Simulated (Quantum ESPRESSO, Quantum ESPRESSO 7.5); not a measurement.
# 1T-HfS2, 2 layers, AA stacking: a series in biaxial strain

Wanted: a table for 1T-HfS2, 2 layers, AA stacking against biaxial strain, and what can be fitted to it.

Calculated with Quantum ESPRESSO 7.5; plane-wave DFT, PBE, GBRV ultrasoft pseudopotentials (geometry by pw.x at PBE-D3(BJ), GBRV ultrasoft).

### 1. Set-up

The cell holds 6 atoms: 4 S and 2 Hf. Its edges and angles: a = 3.640 Å, b = 3.640 Å, c = 24.624 Å, α = 90.0°, β = 90.0°, γ = 120.0°. It derives from HfS2. Vacuum lies along c.

Set-up: Cell and atoms are first relaxed with a D3(BJ) correction; each strained cell is then held and the atoms relax in it. A periodic run with 15 Å of vacuum in the starting cell gives the vacuum levels, and bands follow along a path.

Members -2, -1, 0, 1 and 2 took the same steps and show in the table alone.

### 2. Relaxing cell and ions of the reference

What the set-up leaves free in this member is relaxed.

File ref.relax.in:

```
&control
  prefix = 'ref.relax'
  outdir = './out'
  pseudo_dir = './pseudo'
  nstep = 80
  forc_conv_thr = 0.0004
  calculation = 'vc-relax'
  etot_conv_thr = 1e-06
/
&system
  ibrav = 0
  nat = 6
  ntyp = 2
  ecutwfc = 50
  ecutrho = 250
  vdw_corr = 'grimme-d3'
  dftd3_version = 4
  occupations = 'smearing'
  smearing = 'fd'
  degauss = 0.004
/
&electrons
  conv_thr = 1e-09
  mixing_beta = 0.4
  electron_maxstep = 120
  mixing_mode = 'plain'
/
&ions
/
&cell
  cell_dofree = '2Dxy'
  press_conv_thr = 0.3
/
ATOMIC_SPECIES
  S   32.0600  s_pbe_v1.4.uspp.F.UPF
  Hf  178.4900  hf_pbe_v1.uspp.F.UPF
CELL_PARAMETERS angstrom
  3.64000000000000 0.00000000000000 0.00000000000000
  -1.82000000000000 3.15233246977536 0.00000000000000
  0.00000000000000 0.00000000000000 24.62431838148349
ATOMIC_POSITIONS crystal
  S   0.666666666700 0.333333333300 0.304576958591
  Hf  0.000000000000 0.000000000000 0.369800270379
  S   0.333333333300 0.666666666700 0.435023582167
  S   0.666666666700 0.333333333300 0.564976417833
  Hf  0.000000000000 0.000000000000 0.630199729621
  S   0.333333333300 0.666666666700 0.695423041409
K_POINTS automatic
  12 12 1 0 0 0
```

On the command line:

```sh
$ OMP_NUM_THREADS=1 mpirun -n 4 pw.x -nk 4 -in ref.relax.in > ref.relax.out
```

Log:

```text
Program PWSCF v.7.5 starts
[citation notice left out]

     Parallel version (MPI & OpenMP), running on       4 processor cores
     Number of MPI processes:                 4
     Threads/MPI process:                     1

     MPI processes distributed on     1 nodes
[...]
Current dimensions of program PWSCF are:
     Max number of different atomic species (ntypx) = 10
     Max number of k-points (npk) =  40000
     Max angular momentum in pseudopotentials (lmaxx) =  4
     Message from routine setup:
     using ibrav=0 with symmetry is DISCOURAGED, use correct ibrav instead

     K-points division:     npool     =       4
     Subspace diagonalization in iterative solution of the eigenvalue problem:
     a serial algorithm will be used

     G-vector sticks info
     --------------------
     sticks:   dense  smooth     PW     G-vecs:    dense   smooth      PW
     Sum         817     649    199               127351    91133   14699

     Using Slab Decomposition

     bravais-lattice index     =            0
     lattice parameter (alat)  =       6.8786  a.u.
     unit-cell volume          =    1906.7520 (a.u.)^3
     number of atoms/cell      =            6
     number of atomic types    =            2
     number of electrons       =        48.00
     number of Kohn-Sham states=           29
     kinetic-energy cutoff     =      50.0000  Ry
     charge density cutoff     =     250.0000  Ry
     scf convergence threshold =      1.0E-09
     mixing beta               =       0.4000
     number of iterations used =            8  plain     mixing
     energy convergence thresh.=      1.0E-06
     force convergence thresh. =      4.0E-04
     press convergence thresh. =      3.0E-01
     Exchange-correlation= SLA  PW   PBE  PBE
                           (   1   4   3   4   0   0   0)
     nstep                     =           80

     celldm(1)=   6.878603  celldm(2)=   0.000000  celldm(3)=   0.000000
     celldm(4)=   0.000000  celldm(5)=   0.000000  celldm(6)=   0.000000

     crystal axes: (cart. coord. in units of alat)
               a(1) = (   1.000000   0.000000   0.000000 )
               a(2) = (  -0.500000   0.866025   0.000000 )
               a(3) = (   0.000000   0.000000   6.764923 )

     reciprocal axes: (cart. coord. in units 2 pi/alat)
               b(1) = (  1.000000  0.577350 -0.000000 )
               b(2) = (  0.000000  1.154701  0.000000 )
               b(3) = (  0.000000 -0.000000  0.147821 )

     PseudoPot. # 1 for S  read from file:
     ./pseudo/s_pbe_v1.4.uspp.F.UPF
     Pseudo is Ultrasoft + core correction, Zval =  6.0
     Generated by new atomic code, or converted to UPF format
     Using radial grid of  907 points,  6 beta functions with:
                l(1) =   0
                l(2) =   0
                l(3) =   1
                l(4) =   1
                l(5) =   2
                l(6) =   2
     Q(r) pseudized with  8 coefficients,  rinner =    1.300   1.300   1.300
                                                       1.300   1.300

     PseudoPot. # 2 for Hf read from file:
     ./pseudo/hf_pbe_v1.uspp.F.UPF
     Pseudo is Ultrasoft + core correction, Zval = 12.0
     Generated by new atomic code, or converted to UPF format
     Using radial grid of  921 points,  8 beta functions with:
                l(1) =   0
                l(2) =   0
                l(3) =   0
                l(4) =   1
                l(5) =   1
                l(6) =   2
                l(7) =   2
                l(8) =   3
     Q(r) pseudized with  6 coefficients,  rinner =    1.200   1.200   1.200
                                                       1.200   1.200   1.200
                                                       1.200

     atomic species   valence    mass     pseudopotential
     S                 6.00    32.06000     S ( 1.00)
     Hf               12.00   178.49000     Hf( 1.00)

     12 Sym. Ops., with inversion, found

   Cartesian axes

     site n.     atom                  positions (alat units)
         1        S      tau(   1) = (   0.5000000   0.2886751   2.0604396  )
         2        Hf     tau(   2) = (   0.0000000   0.0000000   2.5016702  )
         3        S      tau(   3) = (  -0.0000000   0.5773503   2.9429009  )
         4        S      tau(   4) = (   0.5000000   0.2886751   3.8220218  )
         5        Hf     tau(   5) = (   0.0000000   0.0000000   4.2632524  )
         6        S      tau(   6) = (  -0.0000000   0.5773503   4.7044831  )

     --------------------------------------------
     DFT-D3 Dispersion Correction (3-body terms):
     --------------------------------------------
       Reference C6 values for interpolation:

         atom   Coordination number   C6
         S          0.000           268.01
         S          0.995           261.99
         S          1.990           251.62
         Hf         0.000          2882.48
         Hf         1.925          1560.77
         Hf         3.884           841.95

       Values used:

         atom   Coordination number  R0_AB[au]  C6      C8
         S          3.061            3.128    251.62  12327.26
         Hf         8.960            4.011    841.95 170130.07
         S          3.099            3.128    251.62  12327.26
         S          3.099            3.128    251.62  12327.26
         Hf         8.960            4.011    841.95 170130.07
         S          3.061            3.128    251.62  12327.26

         Molecular C6 ( Ry / a.u.^6 ) =     14721.22

     number of k points=    19  Fermi-Dirac smearing, width (Ry)=  0.0040
                       cart. coord. in units 2pi/alat
        k(    1) = (   0.0000000   0.0000000   0.0000000), wk =   0.0138889
        k(    2) = (   0.0000000   0.0962250   0.0000000), wk =   0.0833333
        k(    3) = (   0.0000000   0.1924501   0.0000000), wk =   0.0833333
        k(    4) = (   0.0000000   0.2886751   0.0000000), wk =   0.0833333
        k(    5) = (   0.0000000   0.3849002   0.0000000), wk =   0.0833333
        k(    6) = (   0.0000000   0.4811252   0.0000000), wk =   0.0833333
        k(    7) = (   0.0000000  -0.5773503   0.0000000), wk =   0.0416667
        k(    8) = (   0.0833333   0.1443376   0.0000000), wk =   0.0833333
        k(    9) = (   0.0833333   0.2405626   0.0000000), wk =   0.1666667
        k(   10) = (   0.0833333   0.3367877   0.0000000), wk =   0.1666667
[...]
k(   19) = (   0.3333333   0.5773503   0.0000000), wk =   0.0277778

     Dense  grid:   127351 G-vectors     FFT dimensions: (  36,  36, 240)

[...]
Forces acting on atoms (cartesian axes, Ry/au):

     atom    1 type  1   force =    -0.00000000   -0.00000000    0.03214926
     atom    2 type  2   force =    -0.00000000   -0.00000000    0.00135662
     atom    3 type  1   force =     0.00000000    0.00000000   -0.02950111
     atom    4 type  1   force =    -0.00000000   -0.00000000    0.02950111
     atom    5 type  2   force =    -0.00000000   -0.00000000   -0.00135662
     atom    6 type  1   force =    -0.00000000   -0.00000000   -0.03214926

     Total force =     0.061737     Total SCF correction =     0.000022

     Computing stress (Cartesian axis) and pressure

     negative rho (up, down):  2.349E-01 0.000E+00
          total   stress  (Ry/bohr**3)                   (kbar)     P=      -17.37
  -0.00007050   0.00000000   0.00000000          -10.37        0.00        0.00
   0.00000000  -0.00007050   0.00000000            0.00      -10.37        0.00
   0.00000000   0.00000000  -0.00021323            0.00        0.00      -31.37

     Energy error            =      1.5E-02 Ry
     Gradient error          =      3.2E-02 Ry/Bohr
     Cell gradient error     =      1.0E+01 kbar

     number of scf cycles    =   3
     number of bfgs steps    =   2

     enthalpy           old  =    -415.1124980047 Ry
     enthalpy           new  =    -415.1271656172 Ry

     CASE: enthalpy          _new < enthalpy          _old

     new trust radius        =       0.1095538343 bohr
     new conv_thr            =       0.0000000008 Ry

     new unit-cell volume =   1839.16911 a.u.^3 (   272.53674 Ang^3 )
     density =      2.95640 g/cm^3

CELL_PARAMETERS (angstrom)
   3.574909950  -0.000000000   0.000000000
  -1.787454975   3.095962833   0.000000000
   0.000000000   0.000000000  24.624318381

ATOMIC_POSITIONS (crystal)
S                0.6666666667        0.3333333333        0.3100517282
Hf              -0.0000000000       -0.0000000000        0.3699614586
S                0.3333333333        0.6666666667        0.4298314124
S                0.6666666667        0.3333333333        0.5701685876
Hf               0.0000000000        0.0000000000        0.6300385414
S                0.3333333333        0.6666666667        0.6899482718

[...]
NEW-OLD atomic charge density approx. for the potential
     New effective cutoffs (rho, wfc):  259.03   51.83

     Check: negative core charge=   -0.000005

     negative rho (up, down):  2.343E-01 0.000E+00

     total cpu time spent up to now is      181.9 secs

     per-process dynamical memory:   173.6 Mb

[...]
!    total energy              =    -415.13396913 Ry
[...]
Total force =     0.003447     Total SCF correction =     0.000024
[...]
number of bfgs steps    =   3
[...]
new trust radius        =       0.0151017672 bohr
[...]
!    total energy              =    -415.13428890 Ry
[...]
Total force =     0.006378     Total SCF correction =     0.000017
[...]
number of bfgs steps    =   4
[...]
new trust radius        =       0.0166119439 bohr
[...]
!    total energy              =    -415.13459021 Ry
[...]
Total force =     0.007997     Total SCF correction =     0.000030
[...]
number of bfgs steps    =   5
[...]
new trust radius        =       0.0249179159 bohr
[...]
!    total energy              =    -415.13734991 Ry
[...]
Total force =     0.019327     Total SCF correction =     0.000021
[...]
number of bfgs steps    =  17
[...]
new trust radius        =       0.2097379662 bohr
[...]
Self-consistent Calculation

     iteration #  1     ecut=    50.00 Ry     beta= 0.40
     Davidson diagonalization with overlap
     ethr =  1.00E-06,  avg # of iterations = 15.2

     negative rho (up, down):  2.303E-01 0.000E+00

     total cpu time spent up to now is     1074.9 secs

     total energy              =    -414.65672092 Ry
     estimated scf accuracy    <       0.96369793 Ry

[...]
iteration # 15     ecut=    50.00 Ry     beta= 0.40
[...]
negative rho (up, down):  2.329E-01 0.000E+00

[...]
End of self-consistent calculation

          k = 0.0000 0.0000 0.0000 ( 11475 PWs)   bands (ev):

   -61.6892 -61.6892 -30.3726 -30.3724 -30.2551 -30.2551 -30.2551 -30.2551
   -12.8617 -12.7120 -11.4370 -11.2073  -4.3255  -3.6794  -2.5425  -2.5425
    -2.5169  -2.5169  -1.1719  -0.1890   0.0894   0.0894   0.1705   0.1705
     2.2338   2.2338   2.2612   2.2612   2.9775

          k = 0.0000 0.0970 0.0000 ( 11419 PWs)   bands (ev):

   -61.6887 -61.6887 -30.3699 -30.3697 -30.2693 -30.2693 -30.2583 -30.2583
   -12.7788 -12.6294 -11.4385 -11.2188  -4.2346  -3.6075  -2.7489  -2.6558
    -2.5020  -2.4708  -0.9278  -0.4501  -0.3415  -0.1202  -0.0709  -0.0245
     2.2580   2.2936   2.4906   2.5192   3.1151

          k = 0.0000 0.1939 0.0000 ( 11371 PWs)   bands (ev):

   -61.6874 -61.6874 -30.3624 -30.3622 -30.3078 -30.3078 -30.2669 -30.2669
   -12.5450 -12.3975 -11.4414 -11.2496  -3.9917  -3.4410  -3.1050  -2.8552
    -2.4029  -2.3570  -1.4472  -1.3567  -0.5476  -0.5128  -0.4022  -0.0216
     2.1066   2.1347   3.0303   3.0424   3.4517

          k = 0.0000 0.2909 0.0000 ( 11353 PWs)   bands (ev):

   -61.6857 -61.6857 -30.3613 -30.3612 -30.3506 -30.3505 -30.2787 -30.2787
   -12.2097 -12.0689 -11.4357 -11.2838  -3.7894  -3.3702  -3.3100  -2.9683
    -2.3984  -2.3110  -2.2445  -2.0998  -0.8330  -0.7126  -0.5425  -0.1950
     1.8318   1.8723   3.5378   3.5773   3.8121

          k = 0.0000 0.3879 0.0000 ( 11372 PWs)   bands (ev):

   -61.6839 -61.6839 -30.4117 -30.4117 -30.3412 -30.3411 -30.2904 -30.2904
   -11.8776 -11.7564 -11.3838 -11.2734  -4.0529  -3.8423  -3.3516  -2.9824
    -2.6179  -2.2946  -2.2083  -2.0864  -0.9850  -0.9559  -0.8537  -0.5072
     1.5865   1.6557   3.9427   3.9950   4.1471

          k = 0.0000 0.4848 0.0000 ( 11386 PWs)   bands (ev):

   -61.6826 -61.6826 -30.4489 -30.4488 -30.3336 -30.3335 -30.2990 -30.2990
   -11.7020 -11.6210 -11.2328 -11.1523  -4.5330  -4.4213  -3.2577  -2.8754
    -2.3361  -2.2948  -2.2383  -2.0209  -1.3445  -1.0102  -0.8660  -0.7872
     1.4470   1.5206   4.2484   4.2781   4.3707

[...]
the Fermi energy is     0.7629 ev

!    total energy              =    -415.13780031 Ry
     estimated scf accuracy    <          3.8E-11 Ry
     smearing contrib. (-TS)   =      -0.00000009 Ry
     internal energy E=F+TS    =    -415.13780022 Ry

     The total energy is F=E-TS. E is the sum of the following terms:
     one-electron contribution =   -1860.21761368 Ry
     hartree contribution      =     933.45956320 Ry
     xc contribution           =    -185.38419029 Ry
     ewald contribution        =     697.12511480 Ry
     DFT-D3 Dispersion         =      -0.12067425 Ry

     convergence has been achieved in  15 iterations

     negative rho (up, down):  2.329E-01 0.000E+00

     Forces acting on atoms (cartesian axes, Ry/au):

     atom    1 type  1   force =     0.00000000    0.00000000   -0.00930407
     atom    2 type  2   force =     0.00000000    0.00000000   -0.00021638
     atom    3 type  1   force =    -0.00000000   -0.00000000    0.00926917
     atom    4 type  1   force =     0.00000000    0.00000000   -0.00926917
     atom    5 type  2   force =     0.00000000    0.00000000    0.00021638
     atom    6 type  1   force =     0.00000000    0.00000000    0.00930407

     Total force =     0.018576     Total SCF correction =     0.000012

     Computing stress (Cartesian axis) and pressure

     negative rho (up, down):  2.329E-01 0.000E+00
          total   stress  (Ry/bohr**3)                   (kbar)     P=        6.64
   0.0000
```

It took 24 min on 4 MPI ranks of Arm Neoverse V1, shared host; peak memory 1.5 GiB; 1.6 h of CPU time.

Relaxation path (22 of 24):

| step | energy less that of the first step (eV) | largest force (eV/Å) | volume (Å³) |
| --- | --- | --- | --- |
| 1 | 0.0000 | 1.7778 | 282.55 |
| 2 | -0.2774 | 1.3421 | 279.38 |
| 3 | -0.4769 | 0.8266 | 276.22 |
| 4 | -0.5695 | 0.0401 | 272.54 |
| 5 | -0.5739 | 0.1052 | 273.50 |
| 6 | -0.5780 | 0.1286 | 274.56 |
| 8 | -0.5880 | 0.0819 | 278.54 |
| 9 | -0.5886 | 0.0468 | 279.14 |
| 10 | -0.5890 | 0.0489 | 279.23 |
| 11 | -0.5894 | 0.0701 | 279.21 |
| 12 | -0.5901 | 0.0932 | 279.15 |
| 13 | -0.5913 | 0.1185 | 279.08 |
| 14 | -0.5932 | 0.1468 | 278.99 |
| 15 | -0.5961 | 0.1783 | 278.87 |
| 16 | -0.6006 | 0.2120 | 278.71 |
| 17 | -0.6072 | 0.2443 | 278.55 |
| 19 | -0.6216 | 0.2392 | 278.23 |
| 20 | -0.6255 | 0.1965 | 278.41 |
| 21 | -0.6312 | 0.0292 | 278.88 |
| 22 | -0.6313 | 0.0021 | 278.92 |
| 23 | -0.6313 | 0.0009 | 278.92 |
| 24 | -0.6325 | 0.0008 | 278.92 |

| cell as run | before | after | change |
| --- | --- | --- | --- |
| a (Å) | 3.640 | 3.617 | -0.6 % |
| b (Å) | 3.640 | 3.617 | -0.6 % |

The atoms that moved most (Å, along periodic axes as changes of fractional coordinates times the final cell, across vacuum about the mean position):

| atom | dx | dy | dz | length |
| --- | --- | --- | --- | --- |
| S1 | 0.000 | 0.000 | 0.453 | 0.453 |
| S6 | 0.000 | 0.000 | -0.453 | 0.453 |
| Hf5 | 0.000 | 0.000 | -0.301 | 0.301 |
| Hf2 | 0.000 | 0.000 | 0.301 | 0.301 |
| S4 | 0.000 | 0.000 | -0.146 | 0.146 |
| S3 | 0.000 | 0.000 | 0.146 | 0.146 |

Final coordinates:

```cif
data_structure
_symmetry_space_group_name_H-M 'P 1'
_symmetry_Int_Tables_number 1
_cell_length_a 3.6165
_cell_length_b 3.6165
_cell_length_c 24.6243
_cell_angle_alpha 90.000
_cell_angle_beta 90.000
_cell_angle_gamma 120.000
_cell_volume 278.92
loop_
_atom_site_label
_atom_site_type_symbol
_atom_site_fract_x
_atom_site_fract_y
_atom_site_fract_z
_atom_site_occupancy
S1 S 0.66667 0.33333 0.32298 1
Hf2 Hf 0.00000 0.00000 0.38203 1
S3 S 0.33333 0.66667 0.44095 1
S4 S 0.66667 0.33333 0.55905 1
Hf5 Hf 0.00000 0.00000 0.61797 1
S6 S 0.33333 0.66667 0.67702 1
```

 The last row is no step: it is a fresh SCF in the final cell with a new plane-wave basis, -1 meV from the row before.

Read from the output:

* free energy: -5648.2484 eV
* Fermi energy: 0.7359 eV

[end of part 1 of 7]

[Logs are printed without paths, hosts, clocks, repeated set-up lines and the standing remarks that a program may print on its own settings, such as how far it seeks lower states.]

[Hosts, paths, dates, database ids (printed as entryN), source tags and the programs' standing remarks are cut or masked in the printed files.]

[Maps of the electrostatic potential energy from the unnamed code leave out the sawtooth potential of an applied field or a dipole correction, so their vacuum need not be flat; planar profiles and work functions include it.]
